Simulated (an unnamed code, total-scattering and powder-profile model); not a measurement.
**The PDF of Be₃Si₂**

Space group P-6m2 (no. 187), a = 3.8322 Å, c = 4.5112 Å.

| site | atom | x | y | z |
| --- | --- | --- | --- | --- |
| 1a | Si | 0 | 0 | 0 |
| 1d | Si | 1/3 | 2/3 | 1/2 |
| 1c | Be | 1/3 | 2/3 | 0 |
| 2i | Be | 2/3 | 1/3 | 0.2562 |

A made-up structure: cell and coordinates come from a PBEsol relaxation of a made-up starting structure.

G(r) = 4πr[ρ(r) − ρ₀] is calculated in real space: each pair gives a Gaussian of variance (Ui + Uj)(1 − δ₂/r² + Qbroad²r²) and weight bi bj/⟨b⟩², damped by exp(−(Qdamp r)²/2) and cut at Qmax. Settings: X-ray weights (bi = Z), Uiso Si 0.0094, Be 0.0113 Å², Qmax 25 Å⁻¹, Qdamp 0.06 Å⁻¹, Qbroad 0 Å⁻¹, δ₂ 2.5 Å², r up to 10.0 Å.

Predict G(r) up to 10 Å.

| maximum (Å) | G (Å⁻²) | heaviest pairs near it |
| --- | --- | --- |
| 2.47 | 4.3 | Si–Be 2.213 to 2.496 Å, 8.5 per Si on average; Be–Be 2.496 Å, 4 per Be on average |
| 3.16 | 4.2 | Si–Si 3.160 Å, 6 per Si on average |
| 3.86 | 3.8 | Si–Si 3.832 Å, 6 per Si on average |

Weights bi bj/⟨b⟩² an atom pair: Si–Si 3.06, Si–Be 0.88, Be–Be 0.25.

Further pairs under 3.3 Å, not among the heaviest above: Be–Be 2.200 Å, 0.7 per Be; Be–Be 2.311 Å, 0.7 per Be.

Maxima of clear prominence from the shortest distance on, r in Å (G in Å⁻²): 2.47 (4.3), 3.16 (4.2), 3.86 (3.8), 4.50 (3.5), 4.97 (0.3), 5.95 (8.5), 6.71 (0.2), 7.09 (-0.8), 8.08 (9.7), 8.94 (4.8), 9.82 (5.5).

Run time: 4.4 s on 4 threads of Arm Neoverse V1, shared host (unnamed code, cell relaxation, PBEsol, Be3Si2, 5 atoms, k-mesh 8×8×6, cutoff 420 eV).

[A formula made up here can match a known compound.]
